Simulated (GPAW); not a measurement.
# Work function of 1T-NiS2 monolayer at several levels, part 2 of 2

Wanted: work functions and dipole of 1T-NiS2 monolayer, with the cost of each level. Where a layer proves gapped, the work function hangs on where the smearing puts the Fermi level, and the band edges take its place.

GPAW 26.7.0; GPAW, PAW setups; layer in a repeated cell with vacuum, relaxation of atoms and in-plane cell (the session's first sound run).

So far, upper work function (eV): step 3 (plane waves, PBE) 5.55; step 5 (GPAW, PAW setups) 5.80; step 6 (RPBE) 5.47; step 7 (revPBE) 5.46; step 8 (LDA) 5.77.

## 9. Real-space grid: mode = "fd"

Level of this step: GPAW, PAW setups; slab in vacuum (GPAW).

A real-space grid is a second complete basis, so it checks the plane-wave result.

The input, run.py:

```python
import json
import numpy as np
from ase import Atoms
from gpaw import GPAW

slab = Atoms(
    ['S', 'Ni', 'S'],
    positions=[
        [1.67657, 0.96797, 9.00000],
        [0.00000, 0.00000, 10.17643],
        [-0.00000, 1.93593, 11.35285]],
    cell=[[3.35314, 0.0, 0.0], [-1.67657, 2.90391, 0.0], [0.0, 0.0, 20.3528]],
    pbc=[True, True, False])

slab.calc = GPAW(mode='fd', h=0.18, xc='PBE', kpts={'size': (9, 9, 1), 'gamma': True},
                 occupations={'name': 'fermi-dirac', 'width': 0.05}, nbands='160%',
                 convergence={'density': 1e-05}, maxiter=200,
                 poissonsolver={'dipolelayer': 'xy'},
                 symmetry={'tolerance': 1e-3}, txt='slab.txt')
result = {}
energy = slab.get_potential_energy()
fermi = slab.calc.get_fermi_level()
v = slab.calc.get_electrostatic_potential().mean((0, 1)) - fermi
n = slab.calc.get_pseudo_density().mean((0, 1))
L = slab.cell[2, 2]
z = np.arange(len(v)) * L / len(v)
low, high = slab.positions[:, 2].min(), slab.positions[:, 2].max()
below, above = np.interp([low - 6.8, high + 6.8], z, v)
slopes = [np.interp(x, z, np.gradient(v, z)) for x in (low - 6.8, high + 6.8)]
eps = np.array([[slab.calc.get_eigenvalues(k, s) for k in range(len(slab.calc.get_ibz_k_points()))]
                for s in range(slab.calc.get_number_of_spins())]) - fermi
top, bottom = eps[eps < 0].max(), eps[eps > 0].min()
dipole = slab.get_dipole_moment()[2]
print(f'energy {energy:.4f} eV, Fermi level {fermi:.4f} eV, dipole {dipole:.5f} e A')
print(f'potential 6.8 A off the faces, from the Fermi level: lower {below:.4f} eV, upper {above:.4f} eV')
print(f'slope of the potential there: lower {slopes[0]:.5f}, upper {slopes[1]:.5f} eV/A')
print(f'nearest levels on the mesh: {top:.4f} and {bottom:.4f} eV')
print('magnetic moment', round(slab.get_magnetic_moment(), 3))
result.update(energy=energy, fermi=fermi, dipole=dipole, below=below, above=above, slopes=slopes, edges=[top, bottom],
              z=z.tolist(), v=v.tolist(), n=n.tolist(), positions=slab.positions.tolist(),
              forces=slab.get_forces(apply_constraint=False).tolist(), moments=slab.get_magnetic_moments().tolist())
json.dump(result, open('result.json', 'w'))
```

Started as:

```sh
> OMP_NUM_THREADS=1 OPENBLAS_NUM_THREADS=1 python run.py
```

What it wrote:

```text
energy -16.1148 eV, Fermi level -5.5561 eV, dipole 0.00039 e A
potential 6.8 A off the faces, from the Fermi level: lower 5.5602 eV, upper 5.5519 eV
slope of the potential there: lower -0.00000, upper 0.00000 eV/A
nearest levels on the mesh: -0.2748 and 0.3400 eV
magnetic moment 0.0
```

The job ended after 61 s (1 thread of Arm Neoverse V1, shared host; peak memory 0.38 GiB).

Numbers from this step:

```
dipole along the normal                    : 3.89e-4 e·Å
levels nearest the Fermi level on the mesh : -0.2748, 0.3400 eV from the Fermi level
upper work function                        : 5.552 eV
lower work function                        : 5.560 eV
upper ionisation energy                    : 5.827 eV
```

The highest filled level lies 0.275 eV under the Fermi level, so the ionisation energy from the upper face is 5.552 + 0.275 = 5.827 eV, against 5.830 eV in the base run.

## 10. Atomic orbitals: mode = "lcao"

Atom-centred orbitals end a few angstrom from the surface, which tests how much the density's tail matters.

Edit run.py of step 9 so:

```diff
@@ -14,4 +14,4 @@
 
-slab.calc = GPAW(mode='fd', h=0.18, xc='PBE', kpts={'size': (9, 9, 1), 'gamma': True},
-                 occupations={'name': 'fermi-dirac', 'width': 0.05}, nbands='160%',
+slab.calc = GPAW(mode='lcao', basis='dzp', h=0.18, xc='PBE', kpts={'size': (9, 9, 1), 'gamma': True},
+                 occupations={'name': 'fermi-dirac', 'width': 0.05}, nbands='120%',
                  convergence={'density': 1e-05}, maxiter=200,
```

What it wrote:

```text
energy -15.0531 eV, Fermi level -5.5131 eV, dipole 0.00039 e A
potential 6.8 A off the faces, from the Fermi level: lower 5.5172 eV, upper 5.5089 eV
slope of the potential there: lower -0.00000, upper -0.00000 eV/A
nearest levels on the mesh: -0.2904 and 0.3523 eV
magnetic moment 0.0
```

Wall time 35 s (1 thread); peak memory 0.24 GiB.

Numbers from this step:

* dipole along the normal: 3.90e-4 e·Å
* levels nearest the Fermi level on the mesh: -0.2904, 0.3523 eV from the Fermi level
* upper work function: 5.509 eV
* lower work function: 5.517 eV
* upper ionisation energy: 5.799 eV

The highest filled level lies 0.290 eV under the Fermi level, so the ionisation energy from the upper face is 5.509 + 0.290 = 5.799 eV, against 5.830 eV in the base run.

## 11. The ladder

Times are for 1 thread of Arm Neoverse V1, shared host. Results by setting:

| no. | run | upper ionisation energy (eV) | time | memory (GiB) |
| --- | --- | --- | --- | --- |
| 1 | pw | 5.830 | 22 s | 0.18 |
| 2 | vdW DF2 | 6.262 | 29 s | 0.31 |
| 3 | optPBE vdW | 6.074 | 31 s | 0.31 |
| 4 | RPBE | 5.756 | 22 s | 0.18 |
| 5 | revPBE | 5.746 | 22 s | 0.18 |
| 6 | LDA | 6.015 | 21 s | 0.18 |
| 7 | fd | 5.827 | 61 s | 0.38 |
| 8 | lcao | 5.799 | 35 s | 0.24 |

## 12. Side by side

Results and costs are gathered.

This step: comparison of work functions, dipole and cost (GPAW 26.7.0).

Ladder, by row:

| step | code | work function, upper (eV) | work function, lower (eV) | dipole (e Å) | wall time (s) | peak memory (GiB) | threads |
| --- | --- | --- | --- | --- | --- | --- | --- |
| pw | GPAW | 5.553 | 5.561 | 3.98e-4 | 21.95 | 0.18 | 1 |
| vdW-DF2 | GPAW | 5.981 | 5.99 | 3.97e-4 | 29.25 | 0.31 | 1 |
| optPBE-vdW | GPAW | 5.803 | 5.812 | 3.97e-4 | 30.93 | 0.31 | 1 |
| RPBE | GPAW | 5.465 | 5.473 | 3.98e-4 | 21.82 | 0.18 | 1 |
| revPBE | GPAW | 5.457 | 5.466 | 3.98e-4 | 21.66 | 0.18 | 1 |
| LDA | GPAW | 5.773 | 5.781 | 3.99e-4 | 21.01 | 0.18 | 1 |
| fd | GPAW | 5.552 | 5.56 | 3.89e-4 | 61.12 | 0.38 | 1 |
| lcao | GPAW | 5.509 | 5.517 | 3.90e-4 | 34.72 | 0.24 | 1 |

## 13. A changed run

One more run, with changed settings.

This step: GPAW, PAW setups; slab in vacuum (GPAW 26.7.0).

Edit run.py of step 10 so:

```diff
@@ -3,3 +3,3 @@
 from ase import Atoms
-from gpaw import GPAW
+from gpaw import GPAW, PW
 
@@ -14,5 +14,5 @@
 
-slab.calc = GPAW(mode='lcao', basis='dzp', h=0.18, xc='PBE', kpts={'size': (9, 9, 1), 'gamma': True},
-                 occupations={'name': 'fermi-dirac', 'width': 0.05}, nbands='120%',
-                 convergence={'density': 1e-05}, maxiter=200,
+slab.calc = GPAW(mode=PW(400), xc='PBE', kpts={'size': (9, 9, 1), 'gamma': True},
+                 occupations={'name': 'fermi-dirac', 'width': 0.05}, nbands='160%',
+                 convergence={'density': 1e-05}, maxiter=3,
                  poissonsolver={'dipolelayer': 'xy'},
```

What it wrote:

```text
gpaw.KohnShamConvergenceError
```

The job ended after 5.9 s (1 thread; peak memory 0.18 GiB).

The run stopped without converging, so none of its numbers is a property of the system.

The fault put into the input: too few SCF iterations (maxiter = 3).

## 14. Summary of results

```
work function, upper and lower face (Fermi level placed in the gap by the smearing) : 5.553 and 5.561 eV
ionisation energy from the upper face (highest filled level on the mesh)            : 5.83 eV
electron affinity from the upper face (lowest empty Kohn-Sham level on the mesh)    : 5.21 eV
dipole along the normal                                                             : 4.0e-4 e Å
```

What this shows: With plane waves and PBE the ionisation energy from the upper face is 5.83 eV and the Kohn-Sham electron affinity 5.21 eV. The levels nearest the Fermi level on the mesh lie 0.619 eV apart, so the slab is gapped there: the smearing puts the Fermi level inside the gap, and from either face the ionisation energy is the work function plus 0.28 eV. Both are Kohn-Sham levels on the mesh, and semilocal gaps are too small, so the affinity tends to come out too large and the ionisation energy too small. Work functions of a gapped slab move with the place of the Fermi level in the gap; over the runs without a planted fault the highest filled level on the mesh lies 5.75 (revPBE) to 6.26 eV (vdW-DF2) under the upper vacuum level. The small printed dipole stands for a step of -7.4 meV from the lower to the upper face, and the probes find -8.3 meV; values this small are near the numerical noise of both. The runs had no spin polarisation, so a magnetic state, which thin layers of d-metal atoms can have, wasn't tested. The layer's cell and atoms come from the relaxation; spin-orbit coupling and temperature are left out.

[Logs are printed without paths, hosts, clocks, repeated set-up lines and the standing remarks that a program may print on its own settings, such as how far it seeks lower states.]

[Hosts, paths, dates, database ids (printed as entryN), source tags and the programs' standing remarks are cut or masked in the printed files.]
